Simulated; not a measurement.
## MoS2 monolayer (2H): heat capacity C_V against temperature, fitted and tested on a withheld row

System: MoS2 monolayer (2H), 1 Mo and 2 S in the cell. Cell as run: a = 3.140, b = 3.140, c = 30.000 Å, angles 90.0, 90.0, 120.0°, 3 atoms. From the study “MoS2 monolayer (2H): from the cell to its phonons”.

Method: DFT PBEsol, scalar-relativistic, plane waves, PAW. Settings shared by all rows: cutoff 420 eV, 12×12×1 k-mesh, 6×6×1 q-mesh, fixed occupations. Values taken over the cell's volume include its vacuum. The program's warnings: phonon interpolation lacks quadrupole term and rigid motions undeclared. Without the field, the optical modes at Γ span 286 to 472 cm⁻¹. In a sheet or slab the interpolated bending branch near Γ is rough, since the rotational sum rule isn't imposed. The starting cell was built on a prototype and not taken from a measurement. These are harmonic frequencies at zero temperature: anharmonic shifts, linewidths and thermal expansion are left out.

Harmonic thermodynamic functions per atom, from the density of states. Interpolated from a 6×6×1 q mesh.

Results; the value marked ? is withheld:

| temperature (K) | heat capacity C_V (J/mol-atom/K) |
| --- | --- |
| 0 | 0.00 |
| 100 | 8.09 |
| 200 | 17.11 |
| 300 | 20.86 |
| 400 | 22.50 |
| 500 | 23.33 |
| 600 | 23.80 |
| 700 | ? |
| 800 | 24.28 |
| 900 | 24.42 |
| 1000 | 24.51 |

Q: What heat capacity C_V should the row at temperature = 700 K hold? Fit a suitable law to the other rows.

**Law.** At high temperature the harmonic heat capacity approaches 3R as C_V = 3R (1 − Θ²/20T² + b/T⁴), a parabola in 1/T², with Θ the second-moment Debye temperature. Only rows above 0.85 × 3R are used. In symbols, C_V = c0 + c1 w + c2 w², w = 10⁴/T², with heat capacity C_V in J/mol-atom/K.

**Fit.** Least squares on 6 rows gives c0 = 24.9249, c1 = -41.8385 and c2 = 48.6852.

| temperature (K) | w | computed | fit | computed − fit |
| --- | --- | --- | --- | --- |
| 400 | 0.0625 | 22.50 | 22.500 | 0.000 |
| 500 | 0.04 | 23.33 | 23.329 | 0.001 |
| 600 | 0.027778 | 23.80 | 23.800 | 0.000 |
| 800 | 0.015625 | 24.28 | 24.283 | -0.003 |
| 900 | 0.012346 | 24.42 | 24.416 | 0.004 |
| 1000 | 0.01 | 24.51 | 24.511 | -0.001 |

The intercept, 24.92, stands against 3R = 24.94 J/(mol K). From the linear term, Θ = √(−20 × 10⁴ c1 / c0) = 579 K.

**Prediction.** At temperature = 700 K, w = 0.020408, so the law predicts 24.091 J/mol-atom/K. The computed value is 24.09 J/mol-atom/K, within one unit of its last digit of the prediction. The row lies between fitted rows, so this is an interpolation. The miss is of the size of the rounding of the printed values.

The run (DFPT phonons and Raman tensors, PBEsol, MoS2, 3 atoms, k-mesh 12×12×1, cutoff 420 eV, q-mesh 6×6×1) took 5.6 min on 8 threads of Arm Neoverse V2, shared host.

[Hosts, paths, dates, database ids (printed as entryN), source tags and the programs' standing remarks are cut or masked in the printed files.]
